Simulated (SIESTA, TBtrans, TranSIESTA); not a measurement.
# 11 atomic layers of AlP(001), P-terminated, between Al(100) leads (relaxed at zero bias, lead layers held): electron transport, part 3 of 4

Aim: how much does the transmission of 11 atomic layers of AlP(001), P-terminated, between Al(100) leads (relaxed at zero bias, lead layers held) hang on the level of theory, and what does each level cost? The current runs along the third cell vector; the first and last atoms are layers of the leads.

SIESTA 5.4.2, TranSIESTA 5.4.2 and TBtrans 5.4.2; PBE, numerical atomic orbitals (DZP), PseudoDojo norm-conserving files converted to PSML; other levels are named step by step (the session's first sound run).

So far. Step 3 (One principal layer of the lead): SIESTA lists orbital radii in bohr. The longest on the lead's atoms, 7.97 bohr, is 4.22 Å, so two such orbitals overlap up to 8.43 Å; the nearest atoms of layers two apart are 10.30 Å apart. The projectors of the pseudopotentials let the Hamiltonian reach a little farther than the overlap. Step 4 (Self-consistent junction, 0 V): The open region is not held to a fixed charge; it ends 0.013 electron under neutrality, which is small.

### Step 5. Transmission at zero bias

This step: PBE, numerical atomic orbitals (DZP), PseudoDojo norm-conserving files converted to PSML; open system by non-equilibrium Green functions (TBtrans 5.4.2).

T(E) comes from the Green function of the saved Hamiltonian with both leads attached, energy by energy.

Input file TBT.fdf:

```
TS.Voltage 0 eV
%block TBT.k
  12 0 0 0.0
  0 12 0 0.0
  0 0 1 0.0
%endblock TBT.k
%block TBT.Contour.line
  from -0.62 eV to 0.62 eV
  delta 0.04 eV
  method mid-rule
%endblock TBT.Contour.line
TBT.T.Bulk true
TBT.DOS.Gf true
TBT.T.Eig 0
TBT.Elecs.Eta 0.0001 eV
%include DEV.fdf
```

Command:

```console
OMP_NUM_THREADS=1 mpirun -n 4 tbtrans TBT.fdf > dzp.tbt0.out
```

The log of the run:

```text
[set-up: chosen lines alone; mixer, timer, moment and ruler lines and repeats of a warning are left out throughout]
                           *  WELCOME TO TBtrans  *
reinit: Reading from file TBT.fdf
reinit: System Label: DEV
tbt: Number of transport k-points = 74
tbt: Electronic temperature (reference)             =  300.0000 K
tbt: No applied bias
tbt:           >> Electrodes <<
tbt: >> Left
tbt:   Chemical shift                               =    0.000000 eV
tbt:   Electronic temperature                       =  300.000000 K
tbt:   Electrode self-energy imaginary Eta          =  0.1000E-03 eV
tbt: >> Right
tbt:   Chemical shift                               =    0.000000 eV
tbt:   Electronic temperature                       =  300.000000 K
tbt:   Electrode self-energy imaginary Eta          =  0.1000E-03 eV
ts:              >> TBtrans contour <<
 Left principal cell is perfect!
 Right principal cell is perfect!
Region (21): [A]-device
  [ 9 -- 29 ]
  [ 1 -- 8 ]
  [ 9 -- 14 ]
  [ 30 -- 37 ]
  [ 23 -- 29 ]
Region (4): [TRI] device region
tbt: [memory] sum of electrode and sparse: 24.669 MB
tbt: Estimated file size of DEV.TBT.nc: 4.244 MB
[...]
Currents (ensure entire Fermi function window):
Left -> Right, V [V] / I [A]:  0.00000     V /  0.00000     A
Left -> Right, V [V] / P [W]:  0.00000     V /  0.00000     W
```

Elapsed: 86 s, on 4 MPI ranks of Arm Neoverse V1, shared host; peak memory 0.26 GiB.

This step gave:

```
transmission at the Fermi level : 0.008302
open channels of the lead       : 3.173
conductance                     : 0.008765 G₀
conductance per area            : 4.16e12 S/m²
thermopower                     : -34.72 μV/K
```

One spin. Transmission against energy, zero at the Fermi level:

energy (eV), transmission and a bar:
```
   -0.600      0.002 
   -0.560      0.002 
   -0.480      0.004 
   -0.440      0.003 
   -0.360      0.003 
   -0.320      0.003 
   -0.240      0.004 #
   -0.200      0.008 #
   -0.160      0.006 #
   -0.080      0.006 #
   -0.040      0.007 #
    0.000      0.008 ##
    0.040      0.010 ##
    0.080      0.013 ###
    0.160      0.023 #####
    0.200      0.020 ####
    0.240      0.026 ######
    0.320      0.055 #############
    0.360      0.061 ###############
    0.440      0.071 #################
    0.480      0.073 ##################
    0.560      0.104 ##########################
    0.600      0.121 ##############################
```

At the mean Fermi level; k in fractions of b1, b2. Transmission by k, the first 40 of 74 rows:

| k1 | k2 | weight | t |
| --- | --- | --- | --- |
| -0.4167 | 0 | 0.01389 | 0.001851 |
| -0.3333 | 0 | 0.01389 | 0.005724 |
| -0.25 | 0 | 0.01389 | 0.005301 |
| -0.1667 | 0 | 0.01389 | 0.005331 |
| -0.08333 | 0 | 0.01389 | 0.04584 |
| 0 | 0 | 0.006944 | 0.2636 |
| 0.5 | 0 | 0.006944 | 3.24e-7 |
| -0.4167 | 0.08333 | 0.01389 | 9.56e-4 |
| -0.3333 | 0.08333 | 0.01389 | 0.002435 |
| -0.25 | 0.08333 | 0.01389 | 1.02e-4 |
| -0.1667 | 0.08333 | 0.01389 | 4.30e-4 |
| -0.08333 | 0.08333 | 0.01389 | 0.009913 |
| 0 | 0.08333 | 0.01389 | 0.04648 |
| 0.08333 | 0.08333 | 0.01389 | 0.009913 |
| 0.1667 | 0.08333 | 0.01389 | 4.30e-4 |
| 0.25 | 0.08333 | 0.01389 | 1.02e-4 |
| 0.3333 | 0.08333 | 0.01389 | 0.002435 |
| 0.4167 | 0.08333 | 0.01389 | 9.56e-4 |
| 0.5 | 0.08333 | 0.01389 | 0.001408 |
| -0.4167 | 0.1667 | 0.01389 | 3.10e-4 |
| -0.3333 | 0.1667 | 0.01389 | 4.90e-4 |
| -0.25 | 0.1667 | 0.01389 | 7.54e-4 |
| -0.1667 | 0.1667 | 0.01389 | 6.67e-4 |
| -0.08333 | 0.1667 | 0.01389 | 4.11e-4 |
| 0 | 0.1667 | 0.01389 | 0.005755 |
| 0.08333 | 0.1667 | 0.01389 | 4.11e-4 |
| 0.1667 | 0.1667 | 0.01389 | 6.67e-4 |
| 0.25 | 0.1667 | 0.01389 | 7.54e-4 |
| 0.3333 | 0.1667 | 0.01389 | 4.90e-4 |
| 0.4167 | 0.1667 | 0.01389 | 3.10e-4 |
| 0.5 | 0.1667 | 0.01389 | 2.46e-4 |
| -0.4167 | 0.25 | 0.01389 | 0.004097 |
| -0.3333 | 0.25 | 0.01389 | 0.004499 |
| -0.25 | 0.25 | 0.01389 | 0.002634 |
| -0.1667 | 0.25 | 0.01389 | 7.12e-4 |
| -0.08333 | 0.25 | 0.01389 | 1.22e-4 |
| 0 | 0.25 | 0.01389 | 0.006021 |
| 0.08333 | 0.25 | 0.01389 | 1.22e-4 |
| 0.1667 | 0.25 | 0.01389 | 7.12e-4 |
| 0.25 | 0.25 | 0.01389 | 0.002634 |

Mulliken DOS an atom, one spin over height of the atomic layer and energy from the Fermi level.

Values in states/eV, 22 rows by 16 columns, each cell a mean:
```
0.175 0.244 0.193 0.185 0.072 0.093 0.048 0.090 0.048 0.094 0.072 0.183 0.191 0.235 0.191 0.175
0.186 0.253 0.198 0.190 0.071 0.088 0.045 0.079 0.044 0.086 0.069 0.182 0.199 0.257 0.208 0.186
0.183 0.252 0.189 0.167 0.063 0.079 0.041 0.073 0.040 0.081 0.063 0.167 0.186 0.246 0.204 0.181
0.173 0.234 0.180 0.158 0.058 0.065 0.033 0.056 0.033 0.066 0.057 0.156 0.177 0.225 0.184 0.164
0.180 0.230 0.183 0.154 0.055 0.064 0.033 0.057 0.033 0.064 0.054 0.152 0.176 0.220 0.187 0.173
0.196 0.253 0.200 0.160 0.057 0.063 0.031 0.060 0.032 0.067 0.059 0.163 0.202 0.246 0.213 0.186
0.171 0.210 0.162 0.127 0.044 0.049 0.025 0.049 0.025 0.054 0.048 0.141 0.183 0.221 0.200 0.178
0.200 0.228 0.200 0.148 0.049 0.040 0.021 0.030 0.019 0.041 0.055 0.140 0.177 0.218 0.206 0.196
0.177 0.200 0.143 0.105 0.037 0.031 0.017 0.027 0.020 0.046 0.079 0.183 0.223 0.261 0.252 0.246
0.179 0.195 0.133 0.093 0.032 0.026 0.012 0.017 0.012 0.027 0.032 0.095 0.137 0.190 0.188 0.181
0.168 0.185 0.125 0.088 0.029 0.022 0.010 0.014 0.010 0.023 0.029 0.090 0.128 0.186 0.191 0.184
0.169 0.194 0.140 0.102 0.029 0.021 0.010 0.012 0.010 0.021 0.029 0.103 0.142 0.193 0.192 0.187
0.165 0.202 0.151 0.109 0.029 0.019 0.010 0.010 0.010 0.020 0.029 0.109 0.152 0.201 0.194 0.188
0.158 0.200 0.154 0.111 0.029 0.018 0.009 0.009 0.009 0.018 0.029 0.115 0.159 0.206 0.191 0.178
0.163 0.214 0.179 0.129 0.031 0.020 0.010 0.010 0.010 0.020 0.033 0.129 0.180 0.215 0.197 0.175
0.150 0.187 0.139 0.092 0.028 0.017 0.008 0.008 0.008 0.017 0.028 0.093 0.140 0.187 0.171 0.155
0.146 0.178 0.129 0.084 0.027 0.016 0.008 0.007 0.008 0.016 0.027 0.085 0.130 0.177 0.163 0.147
0.150 0.175 0.126 0.082 0.027 0.015 0.009 0.009 0.015 0.024 0.049 0.131 0.195 0.208 0.210 0.214
0.153 0.175 0.124 0.080 0.027 0.015 0.010 0.011 0.020 0.030 0.066 0.167 0.246 0.237 0.250 0.268
0.152 0.172 0.121 0.076 0.026 0.014 0.008 0.007 0.015 0.024 0.051 0.140 0.199 0.214 0.212 0.212
0.155 0.172 0.120 0.074 0.026 0.013 0.007 0.005 0.007 0.013 0.025 0.072 0.117 0.166 0.166 0.140
0.168 0.182 0.123 0.075 0.026 0.014 0.007 0.005 0.007 0.013 0.025 0.071 0.118 0.170 0.176 0.147
```
Columns: height of the atomic layer (Å) from 8.99 to 31.0 (not evenly spaced); rows upwards: energy from the Fermi level (eV) from -0.6 to 0.6.

One spin. Open channels of the lead against energy, zero at the Fermi level:

| energy (eV) | open channels of the lead |
| --- | --- |
| -0.600 | 3.06 |
| -0.560 | 3.01 |
| -0.520 | 3.01 |
| -0.480 | 3.01 |
| -0.440 | 3.01 |
| -0.400 | 3.06 |
| -0.360 | 3.12 |
| -0.320 | 3.14 |
| -0.280 | 3.14 |
| -0.240 | 3.20 |
| -0.200 | 3.26 |
| -0.160 | 3.26 |
| -0.120 | 3.26 |
| -0.080 | 3.31 |
| -0.040 | 3.31 |
| 0.000 | 3.17 |
| 0.040 | 3.23 |
| 0.080 | 3.23 |
| 0.120 | 3.17 |
| 0.160 | 3.13 |
| 0.200 | 3.13 |
| 0.240 | 3.13 |
| 0.280 | 3.19 |
| 0.320 | 3.35 |
| 0.360 | 3.35 |
| 0.400 | 3.35 |
| 0.440 | 3.30 |
| 0.480 | 3.33 |
| 0.520 | 3.55 |
| 0.560 | 3.55 |
| 0.600 | 3.66 |

One spin; device region. The density of states, device by energy, zero at the Fermi level; read off at these points:

| energy (eV) | density of states, device (states/eV) |
| --- | --- |
| -0.600 | 2.21 |
| -0.560 | 2.08 |
| -0.520 | 2.07 |
| -0.480 | 2.81 |
| -0.440 | 2.10 |
| -0.400 | 4.01 |
| -0.360 | 2.10 |
| -0.320 | 2.15 |
| -0.280 | 2.17 |
| -0.240 | 2.34 |
| -0.200 | 2.75 |
| -0.160 | 2.60 |
| -0.120 | 2.45 |
| -0.080 | 2.58 |
| -0.040 | 2.55 |
| 0.000 | 2.39 |
| 0.040 | 2.40 |
| 0.080 | 2.50 |
| 0.120 | 2.45 |
| 0.160 | 3.88 |
| 0.200 | 2.84 |
| 0.240 | 2.57 |
| 0.280 | 3.33 |
| 0.320 | 3.26 |
| 0.360 | 3.01 |
| 0.400 | 2.94 |
| 0.440 | 3.05 |
| 0.480 | 3.28 |
| 0.520 | 3.54 |
| 0.560 | 3.28 |
| 0.600 | 3.32 |

The conductance is 0.00877 G0. The thermopower is negative, since T(E) rises through the Fermi level. By hand: With G0 = 2e²/h = 77.48 µS, G = 0.00877 × 77.48 µS = 0.679 µS, a resistance of 1.47 MΩ a cell. Mott's formula S = −(π²k²T/3e) d ln T/dE has the factor 7.33 µV/K × eV at 300 K; T(−0.05 eV) = 0.006885 and T(+0.05 eV) = 0.01090 give a slope of 4.59 per eV and S ≈ -33.7 µV/K, against -34.7 from the full integral. Per area that is a resistance of 0.240 Ω µm². The largest transmission lies at normal incidence, 0.26.

### Step 6. The junction at zero bias, case periodic cell

This step: PBE, numerical atomic orbitals (DZP), PseudoDojo norm-conserving files converted to PSML; periodic run of the junction (SIESTA 5.4.2).

Changed here: periodic cell. A periodic run needs no contour and no self-energies in its cycle; at zero bias it agrees with the open one where the leads screen well.

Input file DEV.fdf:

```
SystemLabel DEV
NumberOfAtoms 37
NumberOfSpecies 2
%block ChemicalSpeciesLabel
  1 13 Al
  2 15 P
%endblock ChemicalSpeciesLabel
LatticeConstant 1.0 Ang
%block LatticeVectors
  4.040000 0.000000 0.000000
  0.000000 4.040000 0.000000
  0.000000 0.000000 39.997954
%endblock LatticeVectors
AtomicCoordinatesFormat Ang
%block AtomicCoordinatesAndAtomicSpecies
  0.000000 0.000000 1.010000 1
  2.020000 2.020000 1.010000 1
  2.020000 0.000000 3.030000 1
  0.000000 2.020000 3.030000 1
  0.000000 0.000000 5.050000 1
  2.020000 2.020000 5.050000 1
  2.020000 0.000000 7.070000 1
  0.000000 2.020000 7.070000 1
  -0.000000 0.000000 8.931673 1
  2.020000 2.020000 9.049515 1
  2.020000 0.000000 10.829598 1
  -0.000000 2.020000 10.963341 1
  -0.000000 -0.000000 12.488800 2
  2.020000 0.000000 13.826190 1
  2.020000 2.020000 15.106430 2
  0.000000 2.020000 16.402394 1
  -0.000000 0.000000 17.693871 2
  2.020000 0.000000 18.989101 1
  2.020000 2.020000 20.284496 2
  0.000000 2.020000 21.575761 1
  -0.000000 0.000000 22.872847 2
  2.020000 -0.000000 24.154937 1
  2.020000 2.020000 25.496929 2
  2.020000 0.000000 27.158536 1
  0.000000 2.020000 27.022733 1
  0.000000 0.000000 28.946862 1
  2.020000 2.020000 29.072632 1
  2.020000 0.000000 30.959739 1
  0.000000 2.020000 30.973432 1
  0.000000 0.000000 32.927954 1
  2.020000 2.020000 32.927954 1
  2.020000 0.000000 34.947954 1
  0.000000 2.020000 34.947954 1
  0.000000 0.000000 36.967954 1
  2.020000 2.020000 36.967954 1
  2.020000 0.000000 38.987954 1
  0.000000 2.020000 38.987954 1
%endblock AtomicCoordinatesAndAtomicSpecies
XC.Functional GGA
XC.Authors PBE
PAO.BasisSize DZP
PAO.EnergyShift 0.01 Ry
PAO.SplitNorm 0.15
Mesh.Cutoff 250 Ry
ElectronicTemperature 300 K
Spin non-polarized
MaxSCFIterations 200
SCF.MustConverge true
SCF.DM.Tolerance 0.0001
SCF.H.Tolerance 0.001 eV
SCF.Mixer.Method Pulay
SCF.Mixer.Weight 0.05
SCF.Mixer.History 10
WriteMullikenPop 1
%block kgrid.MonkhorstPack
  6 0 0 0.0
  0 6 0 0.0
  0 0 2 0.0
%endblock kgrid.MonkhorstPack
%block TS.Elecs
  Left
  Right
%endblock TS.Elecs
%block TS.Elec.Left
  HS ELEC.TSHS
  DM-init bulk
  chemical-potential Left
  semi-inf-direction -A3
  electrode-position 1
  bulk true
  Eta 0.0001 eV
  Out-of-core true
  tbt.Out-of-core false
%endblock TS.Elec.Left
%block TS.Elec.Right
  HS ELEC.TSHS
  DM-init bulk
  chemical-potential Right
  semi-inf-direction +A3
  electrode-position end -1
  bulk true
  Eta 0.0001 eV
  Out-of-core true
  tbt.Out-of-core false
%endblock TS.Elec.Right
%block TS.ChemPots
  Left
  Right
%endblock TS.ChemPots
%block TS.ChemPot.Left
  mu V/2
  contour.eq
    begin
      C-Left
      T-Left
    end
%endblock TS.ChemPot.Left
%block TS.Contour.C-Left
  part circle
  from -30.0 eV + V/2 to -10 kT + V/2
  points 25
  method g-legendre
%endblock TS.Contour.C-Left
%block TS.Contour.T-Left
  part tail
  from prev to inf
  points 10
  method g-fermi
%endblock TS.Contour.T-Left
%block TS.ChemPot.Right
  mu -V/2
  contour.eq
    begin
      C-Right
      T-Right
    end
%endblock TS.ChemPot.Right
%block TS.Contour.C-Right
  part circle
  from -30.0 eV - V/2 to -10 kT - V/2
  points 25
  method g-legendre
%endblock TS.Contour.C-Right
%block TS.Contour.T-Right
  part tail
  from prev to inf
  points 10
  method g-fermi
%endblock TS.Contour.T-Right
TS.Elecs.Neglect.Principal true
TS.Contours.Eq.Pole 2.5 eV
%block TS.Contours.nEq
  neq
%endblock TS.Contours.nEq
%block TS.Contour.nEq.neq
  part line
  from -|V|/2 - 5 kT to |V|/2 + 5 kT
  delta 0.02 eV
  method mid-rule
%endblock TS.Contour.nEq.neq
Diag.ParallelOverK true
SaveElectrostaticPotential true
DM.UseSaveDM true
SolutionMethod diagon
TS.HS.Save true
```

Command:

```console
OMP_NUM_THREADS=1 mpirun -n 4 siesta DEV.fdf > periodic.scf0.out
```

The log of the run:

```text
[...]
initatomlists: Number of atoms, orbitals, and projectors:     37   481   666
siesta: k-grid: Number of k-points = 46
Attempting to read DM from file... Failed...
InitMesh: MESH = 40 x 40 x 384 = 614400
[...]
iscf     Eharris(eV)        E_KS(eV)     FreeEng(eV)     dDmax    Ef(eV) dHmax(eV)
[...]
scf:   17    -3086.921753    -3086.921688    -3086.944987  0.001036 -4.324535  0.003820
   scf:   18    -3086.921702    -3086.921695    -3086.945002  0.000321 -4.324644  0.002069
   scf:   19    -3086.921700    -3086.921698    -3086.945013  0.000346 -4.324755  0.001225
   scf:   20    -3086.921697    -3086.921698    -3086.945015  0.000080 -4.324790  0.000703
[...]
SCF Convergence by DM+H criterion
max |DM_out - DM_in|         :     0.0000801383
max |H_out - H_in|      (eV) :     0.0007033115
SCF cycle converged after 20 iterations
siesta:         Total =   -3086.921698
siesta:         Fermi =      -4.324790
Job completed
```

It took 3.1 min on 4 MPI ranks; peak memory 1.7 GiB.

Counted from each run's Fermi level, the end layer's on-site energies lie 0.051 eV from those of the bulk electrode, a step that scatters a little.

### Step 7. Transmission at zero bias, case periodic cell

This step: PBE, numerical atomic orbitals (DZP), PseudoDojo norm-conserving files converted to PSML; Hamiltonian of the periodic cell between leads' self-energies (TBtrans 5.4.2).

Changes to TBT.fdf since step 5:

```diff
@@ -1,2 +1,3 @@
 TS.Voltage 0 eV
+TBT.HS DEV.TSHS
 %block TBT.k
```

Command:

```console
OMP_NUM_THREADS=1 mpirun -n 4 tbtrans TBT.fdf > periodic.tbt0.out
```

The log of the run:

```text
[set-up: chosen lines alone; mixer, timer, moment and ruler lines and repeats of a warning are left out throughout]
                           *  WELCOME TO TBtrans  *
reinit: Reading from file TBT.fdf
reinit: System Label: DEV
tbt: Number of transport k-points = 74
tbt: Electronic temperature (reference)             =  300.0000 K
tbt: No applied bias
tbt:           >> Electrodes <<
tbt: >> Left
tbt:   Chemical shift                               =    0.000000 eV
tbt:   Electronic temperature                       =  300.000000 K
[...]
tbt:   Electronic temperature                       =  300.000000 K
tbt:   Electrode self-energy imaginary Eta          =  0.1000E-03 eV
ts:              >> TBtrans contour <<
 Left principal cell is perfect!
 Right principal cell is perfect!
Region (21): [A]-device
  [ 9 -- 29 ]
  [ 1 -- 8 ]
  [ 9 -- 14 ]
  [ 30 -- 37 ]
  [ 23 -- 29 ]
Region (4): [TRI] device region
tbt: [memory] sum of electrode and sparse: 24.669 MB
tbt: Estimated file size of DEV.TBT.nc: 4.244 MB
[...]
Currents (ensure entire Fermi function window):
Left -> Right, V [V] / I [A]:  0.00000     V /  0.00000     A
Left -> Right, V [V] / P [W]:  0.00000     V /  0.00000     W
```

Elapsed: 85 s, on 4 MPI ranks; peak memory 0.26 GiB.

One spin. Transmission against energy, zero at the Fermi level:

| energy (eV) | transmission |
| --- | --- |
| -0.600 | 0.00224 |
| -0.560 | 0.00222 |
| -0.520 | 0.00233 |
| -0.480 | 0.00257 |
| -0.440 | 0.00257 |
| -0.400 | 0.00301 |
| -0.360 | 0.00317 |
| -0.320 | 0.00345 |
| -0.280 | 0.00377 |
| -0.240 | 0.00572 |
| -0.200 | 0.00596 |
| -0.160 | 0.00507 |
| -0.120 | 0.00747 |
| -0.080 | 0.00642 |
| -0.040 | 0.00733 |
| 0.000 | 0.00876 |
| 0.040 | 0.0106 |
| 0.080 | 0.0130 |
| 0.120 | 0.0159 |
| 0.160 | 0.0174 |
| 0.200 | 0.0198 |
| 0.240 | 0.0328 |
| 0.280 | 0.0461 |
| 0.320 | 0.0560 |
| 0.360 | 0.0615 |
| 0.400 | 0.0705 |
| 0.440 | 0.0676 |
| 0.480 | 0.0810 |
| 0.520 | 0.0931 |
| 0.560 | 0.110 |
| 0.600 | 0.129 |

The conductance is 0.00910 G0, 3.8 % over that of the case PBE, DZP. Per area that is a resistance of 0.232 Ω µm².

### Step 8. Self-consistent junction, 0 V, case basis SZP, periodic cell

This step: PBE, numerical atomic orbitals (SZP), PseudoDojo norm-conserving files converted to PSML; periodic run of the junction (SIESTA 5.4.2).

Changed here: basis SZP, periodic cell. A smaller basis is cheaper as a rule and a larger one more complete; the conductance shows what that is worth. The electrode was run again at this level first.

Changes to DEV.fdf since step 6:

```diff
@@ -55,3 +55,3 @@
 XC.Authors PBE
-PAO.BasisSize DZP
+PAO.BasisSize SZP
 PAO.EnergyShift 0.01 Ry
```

Command:

```console
OMP_NUM_THREADS=1 mpirun -n 4 siesta DEV.fdf > szp.scf0.out
```

The log of the run:

```text
[...]
initatomlists: Number of atoms, orbitals, and projectors:     37   333   666
siesta: k-grid: Number of k-points = 46
Attempting to read DM from file... Failed...
InitMesh: MESH = 40 x 40 x 384 = 614400
[...]
iscf     Eharris(eV)        E_KS(eV)     FreeEng(eV)     dDmax    Ef(eV) dHmax(eV)
[...]
scf:   19    -3076.366764    -3076.366763    -3076.390445  0.000037 -4.344682  0.001510
   scf:   20    -3076.366763    -3076.366763    -3076.390446  0.000045 -4.344747  0.001128
   scf:   21    -3076.366763    -3076.366763    -3076.390447  0.000043 -4.344792  0.001420
   scf:   22    -3076.366763    -3076.366763    -3076.390448  0.000072 -4.344872  0.000814
[...]
SCF Convergence by DM+H criterion
max |DM_out - DM_in|         :     0.0000720265
max |H_out - H_in|      (eV) :     0.0008143940
SCF cycle converged after 22 iterations
siesta:         Total =   -3076.366763
siesta:         Fermi =      -4.344872
Job completed
```

Elapsed: 1.8 min, on 4 MPI ranks; peak memory 1.4 GiB.

Counted from each run's Fermi level, the end layer's on-site energies lie 0.050 eV from those of the bulk electrode, a step that scatters a little. The largest force on an atom between the electrode layers is 0.42 eV/Å.

### Step 9. Transmission at zero bias, case basis SZP, periodic cell

This step: PBE, numerical atomic orbitals (SZP), PseudoDojo norm-conserving files converted to PSML; Hamiltonian of the periodic cell between leads' self-energies (TBtrans 5.4.2).

TBT.fdf is that of step 7.

Command:

```console
OMP_NUM_THREADS=1 mpirun -n 4 tbtrans TBT.fdf > szp.tbt0.out
```

The log of the run:

```text
[set-up: chosen lines alone; mixer, timer, moment and ruler lines and repeats of a warning are left out throughout]
                           *  WELCOME TO TBtrans  *
reinit: Reading from file TBT.fdf
reinit: System Label: DEV
tbt: Number of transport k-points = 74
tbt: Electronic temperature (reference)             =  300.0000 K
tbt: No applied bias
tbt:           >> Electrodes <<
tbt: >> Left
tbt:   Chemical shift                               =    0.000000 eV
tbt:   Electronic temperature                       =  300.000000 K
[...]
tbt:   Electronic temperature                       =  300.000000 K
tbt:   Electrode self-energy imaginary Eta          =  0.1000E-03 eV
ts:              >> TBtrans contour <<
 Left principal cell is perfect!
 Right principal cell is perfect!
Region (21): [A]-device
  [ 9 -- 29 ]
  [ 1 -- 8 ]
  [ 9 -- 14 ]
  [ 30 -- 37 ]
  [ 23 -- 29 ]
Region (4): [TRI] device region
tbt: [memory] sum of electrode and sparse: 14.787 MB
tbt: Estimated file size of DEV.TBT.nc: 2.948 MB
[...]
Currents (ensure entire Fermi function window):
Left -> Right, V [V] / I [A]:  0.00000     V /  0.00000     A
Left -> Right, V [V] / P [W]:  0.00000     V /  0.00000     W
```

Elapsed: 32 s, on 4 MPI ranks; peak memory 0.26 GiB.

One spin. The transmission by energy, zero at the Fermi level:

| energy (eV) | transmission |
| --- | --- |
| -0.600 | 0.00187 |
| -0.560 | 0.00183 |
| -0.480 | 0.00205 |
| -0.440 | 0.00210 |
| -0.360 | 0.00231 |
| -0.320 | 0.00266 |
| -0.240 | 0.00332 |
| -0.200 | 0.00759 |
| -0.160 | 0.00411 |
| -0.080 | 0.00483 |
| -0.040 | 0.00546 |
| 0.000 | 0.00635 |
| 0.040 | 0.00752 |
| 0.080 | 0.00942 |
| 0.160 | 0.0111 |
| 0.200 | 0.0130 |
| 0.240 | 0.0174 |
| 0.320 | 0.0418 |
| 0.360 | 0.0523 |
| 0.440 | 0.0626 |
| 0.480 | 0.0623 |
| 0.560 | 0.0862 |
| 0.600 | 0.107 |

The conductance is 0.00659 G0, 25 % under that of the case PBE, DZP. The thermopower is negative, since T(E) rises through the Fermi level. Per area that is a resistance of 0.320 Ω µm².

[end of part 3 of 4]

[Logs are printed without paths, hosts, clocks, repeated set-up lines and the standing remarks that a program may print on its own settings, such as how far it seeks lower states.]

[Hosts, paths, dates, database ids (printed as entryN), source tags and the programs' standing remarks are cut or masked in the printed files.]

[The hand estimate by Mott's formula is printed only where it lies within 25 % of the full integral.]
